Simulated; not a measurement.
**Quasiparticle gap of Ge2WN4 (MoSi2N4-type monolayer)**

Aim: the quasiparticle gap of Ge2WN4 (MoSi2N4-type monolayer), starting from PBE.

Calculated with an electronic-structure code; PBE, then G0W0 on it, plane waves, PAW.

Most raw output is cut from this account.

In doubt: masses and optical values from hybrid runs of this build are listed as unsure (in some of the runs), which bears on the screening that GW takes from such a start.

## Step 1: The starting structure

The cell holds 7 atoms: 1 W, 4 N and 2 Ge. Its edges and angles: a = 3.023 Å, b = 3.023 Å, c = 38.000 Å, α = 90.0°, β = 90.0°, γ = 120.0°. Vacuum lies along c.

The structure was relaxed with PBE. The runs that relaxed it are not among those shown. Spin-orbit coupling is left out unless a step names it. The Coulomb interaction is cut off across the vacuum.

## Step 2: Bands along the symmetry lines

Levels along a band path and on the mesh show where this functional puts the band edges.

This step: DFT, PBE, plane waves, PAW; PAW set soft_1.

Input file input.yaml:

```yaml
crystal:
  lattice:
    - [3.0225679901, 0.0, 0.0]
    - [-1.511283995, 2.6176206641, 0.0]
    - [0.0, 0.0, 38.0]
  atoms:
    - { symbol: W, position: [0.0, 0.0, 0.5] }
    - { symbol: "N", position: [0.3333333333, 0.6666666667, 0.5320268673] }
    - { symbol: "N", position: [0.3333333333, 0.6666666667, 0.4679731327] }
    - { symbol: Ge, position: [0.3333333333, 0.6666666667, 0.5814330809] }
    - { symbol: Ge, position: [0.3333333333, 0.6666666667, 0.4185669191] }
    - { symbol: "N", position: [0.6666666667, 0.3333333333, 0.5976206751] }
    - { symbol: "N", position: [0.6666666667, 0.3333333333, 0.4023793249] }
  periodic: [true, true, false]
kpoints:
  mp_grid: { grid: [9, 9, 1] }
  band_path:
    path:
      - [0, 0, 0]
      - [0.5, 0, 0]
      - [0.3333333333333, 0.3333333333333, 0]
      - [0, 0, 0]
    npoints: 10
hamiltonian:
  xc: pbe
  pseudopotentials: { kind: paw, paw: { folder: soft_1 } }
scf:
  occupations: { method: fermi_dirac, width: 0.02 }
  n_extra_bands: 6
output:
  eigenvalues: true
  write_density: true
  write_potential: true
  elf: true
  volumetric_format: npy
```

Run with:

```console
dft run input.yaml --threads 4 --pin off --max-ram 17510MiB --backend cpu --events-out ev --progress --plain --runs-dir out
```

Elapsed: 12 s, on 4 threads of Arm Neoverse V1, shared host; peak memory 0.69 GiB.

Numbers from this step:

- filled bands: 31
- gap: 1.261 eV
- valence top at: k = (0.033, 0.033, 0.000)
- conduction bottom at: K
- least direct gap: 1.764 eV
- cell height: 38 Å
- thickness between outer atoms: 7.419 Å
- ionisation potential (top face): 5.296 eV
- electron affinity (top face): 4.035 eV

Over mesh and path the gap is 1.261 eV, from k = (0.033, 0.033, 0.000) to k = (0.333, 0.333, 0.000). The least direct gap found is 1.764 eV, at k = (0.033, 0.033, 0.000). On the 9×9×1 mesh alone the same run gives 1.320 eV, so that mesh misses an edge of PBE: 1.320 − 1.261 = +0.059 eV. The program's warnings for this run: xc potential rough in thin density.

Electronic bands along the path, in eV, zero at the top of the highest nominally filled band:

```
  point  band 28  band 29  band 30  band 31  band 32  band 33  band 34  band 35
      Γ    -2.86    -2.86    -2.17    -0.06     1.79     1.82     2.92     2.92
halfway    -3.49    -3.42    -2.23    -1.02     2.31     2.79     2.87     3.73
      M    -3.09    -2.60    -2.23    -1.20     2.23     2.68     3.10     3.24
halfway    -3.55    -2.82    -2.38    -0.99     2.14     3.39     3.42     4.11
      K    -3.24    -2.77    -2.61    -0.59     1.26     3.56     4.41     5.00
halfway    -3.25    -3.12    -2.27    -1.21     2.44     3.02     3.05     4.55
      Γ    -2.86    -2.86    -2.17    -0.06     1.79     1.82     2.92     2.92
```

Electrostatic potential energy in the ca plane at fractional y = 0.667, with atoms of N and Ge within 0.2 Å of it. With pseudopotentials it is smooth inside the atoms' cores, unlike the true potential.

Ten even steps from '0' (-41 eV) to '9' (0 eV), each cell a mean:
```
99999999999998778889986424689988877899999999
99999999999998778899986324689988877899999999
99999999999998755788887656788887557899999999
99999999999986322477436777634763224789999999
99999999999985233353002787100353332589999999
99999999999984244353001787100343442589999999
99999999999986322366325777523663223689999999
99999999999998655688887656788886556899999999
```
Columns run along c (16.0 Å, from fractional 0.27 to 0.69 of the cell; values clipped at the 3rd and 97th percentile), rows up along a (3.0 Å). Atoms in or near the plane, at fractional coordinates: N at (0.53, 0.33), N at (0.47, 0.33), Ge at (0.58, 0.33), Ge at (0.42, 0.33).

Valence density in the ca plane at fractional y = 0.667, with atoms of N and Ge within 0.2 Å of it. It is the smooth field of the valence electrons, not physical close to the nuclei.

Ten steps, logarithmic in the rise over the least value, from '0' (0 e/Å³) to '9' (24 e/Å³), each cell a mean:
```
00000000000012221100111332111001122210000000
00000000000012221100111332110001122210000000
00000000000011222111122222221111222110000000
00000000000001355222443212344223553100000000
00000000000002699534554212455435995200000000
00000000000002699534554212455436995200000000
00000000000001355323443212344323553100000000
00000000000011222111222222222111222110000000
```
Columns run along c (16.0 Å, from fractional 0.27 to 0.69 of the cell), rows up along a (3.0 Å). Atoms in or near the plane, at fractional coordinates: N at (0.53, 0.33), N at (0.47, 0.33), Ge at (0.58, 0.33), Ge at (0.42, 0.33).

## Step 3: The quasiparticle correction

G0W0 replaces the xc potential by a self-energy built once from the orbitals of the start. Levels are corrected in the window of bands that the input names, at points of the mesh.

This step: G0W0 on PBE, plane waves, PAW; PAW set soft_1.

input.yaml, the sections that differ from step 2:

```yaml
kpoints:
  mp_grid: { grid: [6, 6, 1] }
scf:
  occupations: { method: fixed }
  convergence: { dr2_threshold: 1.0e-10 }
gw:
  n_empty_bands: 357
  ecut_chi: 65.0
  qp_bands: [v2, c2]
  qp_kpoints: band_edges
  screening: { model: contour_deformation }
# crystal, hamiltonian: as in step 2
# output: removed
```

It took 4.2 min on 4 threads; peak memory 3.4 GiB.

Numbers from this step:

```
bands summed                                    : 388
plane waves in the screening matrix             : 295
q-points in the mesh                            : 36
G0W0 gap over the corrected points              : 1.882 eV
k of the valence top                            : 0, 0, 0
k of the conduction bottom                      : 0.3333, 0.3333, 0
starting gap on the mesh                        : 1.315 eV
Z at the valence top                            : 0.7622
Z at the conduction bottom                      : 0.7543
least direct G0W0 gap over the corrected points : 2.538 eV
```

Over 6 of 7 irreducible mesh points the G0W0 gap is 1.882 eV, from k = Γ to k = (0.333, 0.333, 0.000). The PBE gap of this run on the mesh is 1.315 eV. The two states that bound the G0W0 gap lie that far apart at the start, so the correction of the gap is 1.882 − 1.315 = +0.567 eV. The start of this run differs from the step before in mesh (9×9×1 and 6×6×1).

Labels follow the order of the start: v1 is the top filled band, c1 the lowest empty one; levels that stay degenerate share a row, the window can cut a multiplet, doubted levels are not marked in this list, bands outside the window were not corrected, and the list may be a part of the corrected levels. The levels before and after the correction (eV, zero at the valence-band top of each column):

```
           conduction bottom  valence top
Kohn-Sham               1.31         0.00
     G0W0               1.88         0.00
```

```
                        level  occupation  energy (eV)
Kohn-Sham                Γ v2           2       -2.105
Kohn-Sham                Γ v1           2        0.000
Kohn-Sham                Γ c1           0        1.851
Kohn-Sham                Γ c2           0        1.885
Kohn-Sham  (0.333 0.333 0) v2           2       -2.545
Kohn-Sham  (0.333 0.333 0) v1           2       -0.532
Kohn-Sham  (0.333 0.333 0) c1           0        1.315
Kohn-Sham  (0.333 0.333 0) c2           0        3.621
     G0W0                Γ v2           2       -2.541
     G0W0                Γ v1           2        0.000
     G0W0                Γ c1           0        2.763
     G0W0                Γ c2           0        2.681
     G0W0  (0.333 0.333 0) v2           2       -3.182
     G0W0  (0.333 0.333 0) v1           2       -0.656
     G0W0  (0.333 0.333 0) c1           0        1.882
     G0W0  (0.333 0.333 0) c2           0        4.442
```

The parts of the quasiparticle energy for the two states that bound the G0W0 gap, in eV on the run's own scale (QP = start + Σx + Σc − Vxc, with Σc at the quasiparticle energy):

```
             edge                      k  band   start       Σx      Σc      Vxc      Z      QP
      valence top                      Γ    31  −5.361  −19.039   0.421  −18.782  0.762  −5.197
conduction bottom  (0.333, 0.333, 0.000)    32  −4.046  −16.483  −3.106  −20.321  0.754  −3.314
```

## Step 4: Spin-orbit coupling

This run has two-component orbitals with spin-orbit coupling.

This step: DFT, PBE with spin-orbit coupling, plane waves, PAW; PAW set soft_1.

Changes to input.yaml since step 3:

```diff
@@ -15,14 +15,20 @@
 kpoints:
-  mp_grid: { grid: [6, 6, 1] }
+  mp_grid: { grid: [9, 9, 1] }
+  band_path:
+    path:
+      - [0, 0, 0]
+      - [0.5, 0, 0]
+      - [0.3333333333333, 0.3333333333333, 0]
+      - [0, 0, 0]
+    npoints: 10
 hamiltonian:
   xc: pbe
-  pseudopotentials: { kind: paw, paw: { folder: soft_1 } }
+  pseudopotentials: { kind: paw_fr, paw: { folder: soft_1 } }
 scf:
-  occupations: { method: fixed }
-  convergence: { dr2_threshold: 1.0e-10 }
-gw:
-  n_empty_bands: 357
-  ecut_chi: 65.0
-  qp_bands: [v2, c2]
-  qp_kpoints: band_edges
-  screening: { model: contour_deformation }
+  occupations: { method: fermi_dirac, width: 0.02 }
+  n_extra_bands: 12
+magnetization:
+  noncollinear: true
+  spin_orbit: true
+output:
+  eigenvalues: true
```

The job ended after 86 s (4 threads; peak memory 2.1 GiB; 5.6 min of CPU time).

Numbers from this step:

```yaml
filled_bands: 62
gap: 1.245 eV
valence_top_at: k = (0.033, 0.033, 0.000)
conduction_bottom_at: K
least_direct_gap: 1.602 eV
cell_height: 38 Å
thickness_between_outer_atoms: 7.419 Å
ionisation_potential_top_face: 5.297 eV
electron_affinity_top_face: 4.053 eV
```

Over mesh and path the gap is 1.245 eV, from k = (0.033, 0.033, 0.000) to k = (0.333, 0.333, 0.000). The least direct gap found is 1.602 eV, at k = (0.333, 0.333, 0.000). On the 9×9×1 mesh alone the same run gives 1.303 eV, so that mesh misses an edge of PBE+SOC: 1.303 − 1.245 = +0.058 eV. PBE+SOC against PBE: 1.245 − 1.261 = −0.016 eV, with the same mesh, set of files (read in its fully relativistic form for the spin-orbit run) and cutoff, and both edges at the same k points.

## Step 5: Side by side

Each gap is the least one over the points named; times are wall times on shared hosts, not benchmarks. A G0W0 time includes the run's own self-consistent start. Rows marked * are further runs, not shown as steps, whose inputs differ from the G0W0 step on the same start in the columns given; solver thresholds can differ too.

```
    level   mesh       files, cutoff  bands summed, screening                           points  gap (eV)            valence top      conduction bottom  least direct gap (eV)     time
      PBE  9×9×1  soft_1 PAW, 420 eV                        -                    mesh and path     1.261  (0.033, 0.033, 0.000)  (0.333, 0.333, 0.000)                  1.764     12 s
  PBE+SOC  9×9×1  soft_1 PAW, 420 eV                        -                    mesh and path     1.245  (0.033, 0.033, 0.000)  (0.333, 0.333, 0.000)                  1.602     86 s
G0W0@PBE*  6×6×1  soft_1 PAW, 420 eV              89, 19.5 eV   6 of 7 irreducible mesh points     2.003                      Γ  (0.333, 0.333, 0.000)                  2.571     28 s
G0W0@PBE*  6×6×1  soft_1 PAW, 420 eV               197, 39 eV   6 of 7 irreducible mesh points     1.920                      Γ  (0.333, 0.333, 0.000)                  2.531     69 s
 G0W0@PBE  6×6×1  soft_1 PAW, 420 eV               388, 65 eV   6 of 7 irreducible mesh points     1.882                      Γ  (0.333, 0.333, 0.000)                  2.538  4.2 min
G0W0@PBE*  6×6×1  soft_1 PAW, 420 eV             688, 97.5 eV   6 of 7 irreducible mesh points     1.896                      Γ  (0.333, 0.333, 0.000)                  2.568   17 min
G0W0@PBE*  9×9×1  soft_1 PAW, 420 eV               197, 39 eV  6 of 12 irreducible mesh points     1.957                      Γ  (0.333, 0.333, 0.000)                  2.525  3.7 min
G0W0@PBE*  3×3×1  soft_1 PAW, 420 eV               197, 39 eV    all 3 irreducible mesh points     1.346                      Γ  (0.333, 0.333, 0.000)                  2.059     18 s
```

## Step 6: Results

```yaml
pbe_gap_over_mesh_and_path: 1.261 eV, from k = (0.033, 0.033, 0.000) to k = (0.333, 0.333, 0.000)
g0w0_pbe_gap_over_6_of_7_irreducible_mesh_points: 1.882 eV, from k = Γ to k = (0.333, 0.333, 0.000)
pbe_soc_gap_over_mesh_and_path: 1.245 eV
gw_settings: 6×6×1 mesh, 357 empty bands, screening to 65 eV, PAW set soft_1 files
known_limits: finite bands, screening cutoff and k mesh; no spin-orbit coupling in G0W0; screening cutoff under 40 eV in some runs; crude mesh
```

What this shows: Over 6 of 7 irreducible mesh points the G0W0 gap is 1.882 eV, from k = Γ to k = (0.333, 0.333, 0.000). The PBE gap of this run on the mesh is 1.315 eV. The two states that bound the G0W0 gap lie that far apart at the start, so the correction of the gap is 1.882 − 1.315 = +0.567 eV. The valence state moves by −5.197 − (−5.361) = +0.164 eV and the conduction state by −3.314 − (−4.046) = +0.732 eV, on the run's own scale; with 89 bands the edge states move by +0.688 and +1.376 eV, so the split between the edges depends on the bands and cutoff. Over mesh and path, PBE puts the valence top at k = (0.033, 0.033, 0.000), where no G0W0 correction was computed. The G0W0 gap over the whole zone is therefore not known from this run; at its settings it can only be equal to or under the 1.882 eV found, and no correction is carried over from another point. For the start itself the gap is 1.261 eV over mesh and path and 1.315 eV on the mesh of the G0W0 run, in runs that differ in mesh (9×9×1 and 6×6×1). From 89 bands and 19.5 eV to 688 bands and 97.5 eV the gap moves by 1.896 − 2.003 = −0.107 eV (rung by rung 2.003, 1.920, 1.882, 1.896 eV); bands and screening cutoff rise together, so their parts are not told apart. The gap turns back along the series (2.003, 1.920, 1.882, 1.896 eV), so no line is drawn and the limit is not known. With the 9×9×1 mesh in place of the 6×6×1 mesh and all else as in the G0W0@PBE row with 197 bands, the gap differs by 1.957 − 1.920 = +0.037 eV, and that of the start by 1.320 − 1.315 = +0.005 eV. With the 3×3×1 mesh in place of the 6×6×1 mesh and all else as in the G0W0@PBE row with 197 bands, the gap differs by 1.346 − 1.920 = −0.574 eV, and that of the start by 1.213 − 1.315 = −0.102 eV. G0W0 on other starts in this series, not shown as steps and not all at these settings: 2.111 eV on HSE06 (6×6×1, soft_1 PAW, 197 bands, 39 eV). PBE+SOC against PBE: 1.245 − 1.261 = −0.016 eV, with the same mesh, set of files (read in its fully relativistic form for the spin-orbit run) and cutoff, and both edges at the same k points. What spin-orbit coupling does to the G0W0 levels was not computed, so no sum with the G0W0 gap is formed. The G0W0 runs are scalar-relativistic. G0W0 is shown with one set of atomic data (soft_1 PAW), so the error from the files is not known here. A screening cutoff under 40 eV is crude: G0W0@PBE with 89 bands at 19.5 eV and G0W0@PBE with 197 bands at 39 eV. The 3×3×1 mesh is crude for this cell: the images of its supercell lie only 9 Å apart.

[Paths, hosts, dates, memory and timing lines, banners, echoed tables and standing remarks are left out of the program output.]

[Logs are printed without paths, hosts, clocks, repeated set-up lines and the standing remarks that a program may print on its own settings, such as how far it seeks lower states.]

[Runs of the session that timed out or met a known fault of the program may be left out.]

[Cells called generated may have been cut or substituted from an entry of the Crystallography Open Database or the Materials Project.]

[Hosts, paths, dates, database ids (printed as entryN), source tags and the programs' standing remarks are cut or masked in the printed files.]
